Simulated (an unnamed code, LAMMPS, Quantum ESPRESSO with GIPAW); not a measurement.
# NMR parameters of a model of phosphate glass, P8Zn4O24, part 3 of 3

LAMMPS, the unnamed code and Quantum ESPRESSO with GIPAW; PBE.

So far. Step 3 (Field gradients): ELF in the ac plane at fractional y = 0.819, with atoms of P and Zn and O within 0.2 Å of it. It is the smooth field of the valence electrons, not physical close to the nuclei.

### 5. Magnetic response

Level of this step: DFT, PBE, plane-wave PAW (pslibrary 1.0.0 recipes), scalar-relativistic, GIPAW shieldings (Quantum ESPRESSO with GIPAW).

A weak, long-wave magnetic field induces currents, and the field that they make at each nucleus is its shielding.

nmr.in

```
&inputgipaw
  job = 'nmr'
  prefix = 'x'
  tmp_dir = './tmp/'
  restart_mode = 'from_scratch'
  verbosity = 'low'
  q_gipaw = 0.01
  spline_ps = .true.
  conv_threshold = 1.0d-12
  use_nmr_macroscopic_shape = .false.
  pawproj(1) = .true.
  pawproj(2) = .true.
  pawproj(3) = .true.
/
```

Command:

```console
$ mpirun -np 4 gipaw.x -in nmr.in > nmr.out
```

Output:

```text
[banner, memory and clock lines left out]
[a note of our patched build left out]

     Parallelizing q-star over 1 images

     IMPORTANT: XC functional enforced from input :
     Exchange-correlation= PBE
                           (   1   4   3   4   0   0   0)
     Any further DFT definition will be discarded
     Please, verify this is what you really want

     Check: negative core charge=   -0.000003
[...]
alpha_pv=     46.0734 eV

     spline_ps is .false., expect some extrapolation errors

     q-space interpolation up to    60.00 Rydberg

     GIPAW job: nmr
     NMR macroscopic correction: no
[...]
Computing the magnetic susceptibility     isolve=0    ethr=  0.1000E-11
     Starting from scratch
     k-point #    1 of     4      pool #  1
[...]
End of magnetic susceptibility calculation

     f-sum rule (1st term):
          -197.2510         -0.0016         -0.0065
            -0.0012       -197.2071         -0.0033
            -0.0060         -0.0027       -197.2573

     f-sum rule (2nd term):
            -4.6211         -0.0014          0.0039
            -0.0016         -4.6213          0.0003
             0.0040          0.0002         -4.6081

     f-sum rule (should be  -201.8792):
          -201.8721         -0.0029         -0.0025
            -0.0028       -201.8283         -0.0030
            -0.0020         -0.0025       -201.8655

[... susceptibilities left out ...]
     Contributions to the NMR chemical shifts: -------------------------------

     Macroscopic shape contribution in ppm:                    0.00
             0.0000          0.0000          0.0000
             0.0000          0.0000          0.0000
             0.0000          0.0000          0.0000

     Core contribution in ppm:

     Atom  1  P   pos: (  0.183609  0.623244  0.402016)  core sigma:         908.79
     Atom  2  P   pos: (  0.358850  0.488317  0.668875)  core sigma:         908.79
     Atom  3  P   pos: (  0.612677 -0.020682 -0.036725)  core sigma:         908.79
     Atom  4  P   pos: ( -0.090441  0.302760  0.739353)  core sigma:         908.79
     Atom  5  P   pos: (  0.843043  0.640199  0.403278)  core sigma:         908.79
     Atom  6  P   pos: (  0.560806  0.202558  0.616722)  core sigma:         908.79
     Atom  7  P   pos: (  0.117974  0.145623  0.125518)  core sigma:         908.79
     Atom  8  P   pos: (  0.676587  0.435833  0.185295)  core sigma:         908.79
     Atom  9  Zn  pos: (  0.323313  0.430230  0.149392)  core sigma:        2275.73
     Atom 10  Zn  pos: (  0.430473  0.066174  0.277993)  core sigma:        2275.73
     Atom 11  Zn  pos: (  0.854527  0.157190  0.291734)  core sigma:        2275.73
     Atom 12  Zn  pos: ( -0.183699  0.640003  0.883306)  core sigma:        2275.73
     Atom 13  O   pos: (  0.267493  0.497226  0.515982)  core sigma:         271.07
     Atom 14  O   pos: (  0.492392  0.371253  0.628315)  core sigma:         271.07
     Atom 15  O   pos: (  0.504232 -0.035647  0.093884)  core sigma:         271.07
     Atom 16  O   pos: (  0.439130  0.647471  0.681370)  core sigma:         271.07
     Atom 17  O   pos: (  0.157671  0.532519  0.259120)  core sigma:         271.07
[...]
Atom 36  O   pos: (  0.788998  0.484295  0.327798)  core sigma:         271.07

     Bare contribution in ppm:

     Atom  1  P   pos: (  0.183609  0.623244  0.402016)  bare sigma:         -38.53
[...]
Atom  2  P   pos: (  0.358850  0.488317  0.668875)  bare sigma:         -37.98
[...]
Atom  3  P   pos: (  0.612677 -0.020682 -0.036725)  bare sigma:         -37.72
[...]
Atom  4  P   pos: ( -0.090441  0.302760  0.739353)  bare sigma:         -38.19
[...]
Atom  5  P   pos: (  0.843043  0.640199  0.403278)  bare sigma:         -38.01
[...]
Atom 12  Zn  pos: ( -0.183699  0.640003  0.883306)  Total sigma:        1781.95
[...]
Zn     12    anisotropy:    139.58    eta:    0.6685
[...]
Atom 13  O   pos: (  0.267493  0.497226  0.515982)  Total sigma:         127.74
[...]
O      13    anisotropy:    110.69    eta:    0.0913
[...]
Atom 14  O   pos: (  0.492392  0.371253  0.628315)  Total sigma:         139.70
[...]
O      14    anisotropy:    115.61    eta:    0.0264
[...]
Atom 15  O   pos: (  0.504232 -0.035647  0.093884)  Total sigma:         170.02
[...]
O      15    anisotropy:     80.28    eta:    0.5407
[...]
Atom 16  O   pos: (  0.439130  0.647471  0.681370)  Total sigma:         127.21
[...]
O      16    anisotropy:    104.72    eta:    0.0928
[...]
Atom 17  O   pos: (  0.157671  0.532519  0.259120)  Total sigma:         165.99
[...]
O      17    anisotropy:     88.03    eta:    0.7094
[...]
Atom 18  O   pos: (  0.517161  0.491672  0.232220)  Total sigma:         174.60
[...]
O      18    anisotropy:     81.78    eta:    0.2412
[...]
Atom 19  O   pos: (  0.353844  0.465184 -0.073321)  Total sigma:         171.30
[...]
O      19    anisotropy:     71.54    eta:    0.1886
[...]
Atom 20  O   pos: (  0.683830  0.260374  0.190623)  Total sigma:         161.34
[...]
O      20    anisotropy:     81.03    eta:    0.2511
[...]
Atom 21  O   pos: (  0.551529  0.147866  0.456597)  Total sigma:         161.16
[...]
O      21    anisotropy:     69.49    eta:    0.5075
[...]
Atom 22  O   pos: (  0.286797  0.202160  0.159331)  Total sigma:         179.83
[...]
O      22    anisotropy:     91.92    eta:    0.1377
[...]
Atom 23  O   pos: (  0.011658  0.235286  0.225405)  Total sigma:         168.34
[...]
O      23    anisotropy:     70.95    eta:    0.2636
[...]
Atom 24  O   pos: (  0.651690  0.782353  0.823359)  Total sigma:         128.47
[...]
O      24    anisotropy:     76.56    eta:    0.2248
[...]
Atom 25  O   pos: (  0.279278  0.765350  0.396684)  Total sigma:         168.72
[...]
O      25    anisotropy:     98.19    eta:    0.1288
[...]
Atom 26  O   pos: ( -0.063907  0.450281  0.820022)  Total sigma:         150.36
[...]
O      26    anisotropy:     66.92    eta:    0.2637
[...]
Atom 27  O   pos: (  0.111201 -0.026875  0.123536)  Total sigma:         168.48
[...]
O      27    anisotropy:     84.33    eta:    0.3627
[...]
Atom 28  O   pos: (  0.737681  0.506592  0.039636)  Total sigma:         158.99
[...]
O      28    anisotropy:     68.89    eta:    0.3247
[...]
Atom 29  O   pos: (  0.723368  0.216120  0.683250)  Total sigma:         130.32
[...]
O      29    anisotropy:     95.88    eta:    0.0692
[...]
Atom 30  O   pos: ( -0.060575  0.286734  0.572062)  Total sigma:         174.14
[...]
O      30    anisotropy:     81.63    eta:    0.3102
[...]
Atom 31  O   pos: (  0.469293  0.102298  0.736261)  Total sigma:         119.44
[...]
O      31    anisotropy:    100.69    eta:    0.0992
[...]
Atom 32  O   pos: (  0.845587 -0.061448  0.325838)  Total sigma:         181.48
[...]
O      32    anisotropy:     74.60    eta:    0.3021
[...]
Atom 33  O   pos: (  0.087814  0.196681 -0.052474)  Total sigma:         120.07
[...]
O      33    anisotropy:    109.67    eta:    0.0807
[...]
Atom 34  O   pos: (  0.033706  0.657240  0.496234)  Total sigma:         134.50
[...]
O      34    anisotropy:    125.48    eta:    0.0660
[...]
Atom 35  O   pos: (  0.791008  0.649925  0.565043)  Total sigma:         160.79
[...]
O      35    anisotropy:     90.59    eta:    0.4073
[...]
Atom 36  O   pos: (  0.788998  0.484295  0.327798)  Total sigma:         120.16
[...]
O      36    anisotropy:    101.40    eta:    0.2030
[...]
```

This build of gipaw.x prints that it isn't audited and that its numbers are no references by themselves.

The f-sum rule, a check on cutoff and mesh, is missed by at most 0.051 electrons on its diagonal, or 0.001 an atom.

### 6. NMR parameters atom by atom

To read the numbers as a spectroscopist would, each atom is sorted by its first and second neighbours.

To turn shieldings into shifts, lines fitted to measured solids are used. 17O: δ = (263.5 − σ) / 1.182, zero at liquid water, fitted to 7 measured sites in Al2O3, Li2SO4·H2O, MgO, Na2Si2O5 and SiO2, with a scatter of 5.0 ppm (standard error over the points kept). Those crystals were relaxed in atoms and cell by the unnamed code on the PAW set used for this model (soft_1). The σ that goes into the line is σ_iso plus the shape term of a spherical sample, 7.9 ppm here. Of the shifts, some of 17O (fitted from -8 to 109 ppm) lie beyond the fitted range, where the error can exceed the scatter.

The shieldings hold no macroscopic shape term. Neighbours count within bond cut-offs, each next neighbour once, also across a shared edge; Qn counts bridges to any network cation, and angles are those at anions between two network cations; modifiers count anions within a fixed reach (Li 2.6, Na and Ca 3.0, Sr 3.2, Ba 3.4, K 3.45 Å to O), and bonds to H stay out of an anion's mean; (×n) marks like atoms. Qn is a tetrahedron with n bridging anions; a number in brackets is a coordination number. C_Q is for 17O and 67Zn.

```
atom      surroundings    further  mean bond (Å)  bridge angle (°)  σ_iso (ppm)  span (ppm)  δ_iso (ppm)  C_Q (MHz)   η_Q
  P1                Q2   next 2 P          1.561               144        311.5       245.9            -          -     -
  P2                Q3   next 3 P          1.550               145        344.5       203.6            -          -     -
  P3                Q2   next 2 P          1.572               136        317.5       321.9            -          -     -
  P4                Q2   next 2 P          1.561               141        317.1       280.9            -          -     -
  P5                Q2   next 2 P          1.557               141        322.9       249.6            -          -     -
  P6                Q3   next 3 P          1.554               143        341.3       193.4            -          -     -
  P7                Q1   next 1 P          1.562               135        287.7       199.2            -          -     -
  P8                Q1   next 1 P          1.560               136        288.8       160.2            -          -     -
 Zn9             Zn[4]          -          1.976                 -         1652         175            -      11.31  0.70
Zn10             Zn[4]          -          1.995                 -         1743         197            -     -14.37  0.41
Zn11             Zn[4]          -          1.954                 -         1646         116            -      -9.76  0.92
Zn12             Zn[5]          -          2.065                 -         1782         171            -       9.49  0.35
 O13    bridging P-O-P          -          1.612               141        127.7       114.1        108.2      -9.34  0.31
 O14    bridging P-O-P          -          1.598               152        139.7       116.6         98.0     -10.30  0.24
 O15  non-bridging P-O  near 1 Zn          1.494                 -        170.0        94.8         72.4      -6.94  0.26
 O16    bridging P-O-P          -          1.608               142        127.2       108.0        108.6      -9.51  0.22
 O17  non-bridging P-O  near 1 Zn          1.501                 -        166.0       108.8         75.8      -6.23  0.57
 O18  non-bridging P-O  near 1 Zn          1.537                 -        174.6        88.4         68.5      -6.55  0.59
 O19  non-bridging P-O  near 1 Zn          1.476                 -        171.3        76.0         71.3      -6.62  0.10
 O20  non-bridging P-O  near 1 Zn          1.540                 -        161.3        87.8         79.7      -6.17  0.76
 O21  non-bridging P-O  near 1 Zn          1.485                 -        161.2        81.2         79.9      -6.84  0.20
 O22  non-bridging P-O  near 2 Zn          1.589                 -        179.8        96.1         64.1       6.55  0.80
 O23  non-bridging P-O  near 1 Zn          1.501                 -        168.3        77.2         73.8      -6.38  0.31
 O24  non-bridging P-O  near 1 Zn          1.478                 -        128.5        82.3        107.6      -5.91  0.27
 O25  non-bridging P-O  near 1 Zn          1.502                 -        168.7       102.4         73.5      -6.69  0.14
 O26  non-bridging P-O  near 1 Zn          1.492                 -        150.4        72.8         89.0      -6.39  0.27
 O27  non-bridging P-O  near 1 Zn          1.513                 -        168.5        94.5         73.7      -6.27  0.34
 O28  non-bridging P-O  near 1 Zn          1.517                 -        159.0        76.3         81.7      -6.97  0.34
 O29    bridging P-O-P          -          1.604               147        130.3        98.1        106.0      -9.67  0.17
 O30  non-bridging P-O  near 1 Zn          1.496                 -        174.1        90.1         68.9      -6.70  0.30
 O31    bridging P-O-P          -          1.626               130        119.4       104.0        115.2      -9.07  0.44
 O32  non-bridging P-O  near 1 Zn          1.502                 -        181.5        82.1         62.7      -6.78  0.15
 O33    bridging P-O-P          -          1.619               135        120.1       112.6        114.7      -8.86  0.28
 O34    bridging P-O-P          -          1.612               146        134.5       128.2        102.4      -9.74  0.26
 O35  non-bridging P-O  near 1 Zn          1.492                 -        160.8       102.9         80.2      -6.64  0.11
 O36    bridging P-O-P          -          1.619               136        120.2       108.3        114.6      -8.94  0.33
```

Gathered by surroundings (P_Q = |C_Q| (1 + η²/3)^½):

```csv
nucleus,surroundings,atoms,scale,mean (ppm),range (ppm),mean P_Q (MHz)
31P,Q1,2,σ_iso,288.2,287.7 to 288.8,-
31P,Q2,4,σ_iso,317.3,311.5 to 322.9,-
31P,Q3,2,σ_iso,342.9,341.3 to 344.5,-
17O,bridging P-O-P,8,δ_iso,108.5,98.0 to 115.2,9.56
17O,non-bridging P-O,16,δ_iso,76.4,62.7 to 107.6,6.71
67Zn,Zn[4],3,σ_iso,1680,1646 to 1743,12.68
67Zn,Zn[5],1,σ_iso,1782,-,9.68
```

Simulated spectrum: 17O fast MAS, 16.4 T (94.7 MHz), central transition to second order, lines broadened by 12 ppm; rigid lattice, with dipolar and J couplings and satellite transitions left out.

δ (ppm), intensity and a bar:
```
      165       0.00 
      156       0.00 
      147       0.00 
      139       0.00 
      130       0.00 
      121       0.01 
      113       0.02 #
      104       0.08 ###
       96       0.19 ######
       87       0.28 #########
       78       0.44 #############
       70       0.66 ####################
       61       0.90 ###########################
       52       1.00 ##############################
       52       1.00 ##############################
       44       0.97 #############################
       35       0.91 ###########################
       26       0.74 ######################
       18       0.47 ##############
        9       0.28 #########
        1       0.17 #####
       -8       0.10 ###
      -17       0.06 ##
      -25       0.03 #
      -34       0.02 #
      -43       0.01 
      -51       0.01 
      -60       0.00 
      -68       0.00 
      -77       0.00 
      -86       0.00 
      -94       0.00 
     -103       0.00 
     -112       0.00 
     -120       0.00 
     -129       0.00 
     -137       0.00
```

Well-separated maxima, weaker and overlapping ones left out (ppm: height): 52: 1.00.

### 7. Outcome

```json
{"non-bridging anions per network cation": "2.00", "31P in Q1": "2 atoms, mean σ_iso 288.2 ppm", "31P in Q2": "4 atoms, mean σ_iso 317.3 ppm", "31P in Q3": "2 atoms, mean σ_iso 342.9 ppm", "17O, bridging P-O-P": "8 atoms, mean δ_iso 108.5 ppm, mean P_Q 9.56 MHz", "17O, non-bridging P-O": "16 atoms, mean δ_iso 76.4 ppm, mean P_Q 6.71 MHz", "67Zn, Zn with 4 neighbours": "3 atoms, mean σ_iso 1680 ppm, mean P_Q 12.68 MHz", "67Zn, Zn with 5 neighbours": "1 atom, mean σ_iso 1782 ppm, mean P_Q 9.68 MHz"}
```

In words: The 36 atoms fall into 7 classes of surroundings; 31P covers σ_iso 287.7 to 344.5 ppm over Q1, Q2 and Q3. The mean 31P shift (read from the shieldings) falls with the number of bridging anions, by 26 to 29 ppm per bridge from Q1 to Q3, the order on which Qn assignments rest, though with so few atoms angles weigh in as well. Non-bridging oxygens have smaller couplings than bridging ones (mean P_Q 6.7 against 9.6 MHz), as their bonds to the modifiers are more ionic. The cell grew by 7.0 % in volume. A cell this small, quenched at 10 K/ps, samples local units but gives no reliable shares of them. In tests on four oxide crystals this set-up gave field gradients 4 to 9 % above those of a second PAW code at oxygen, and 6 % below at Al in corundum. The k mesh (2×2×2, shifted) is coarse and was not converged for this cell.

[Banner, clock, file and message-heading lines were taken out of the pw.x and gipaw.x logs.]

[Logs are printed without paths, hosts, clocks, repeated set-up lines and the standing remarks that a program may print on its own settings, such as how far it seeks lower states.]

[Hosts, paths, dates, database ids (printed as entryN), source tags and the programs' standing remarks are cut or masked in the printed files.]

[Where a shifted k mesh is named, it is that of the shielding runs; field gradients and relaxations by the unnamed code can have run on the unshifted mesh.]

[This study's Quantum ESPRESSO runs used a patched development version (8.0dev).]
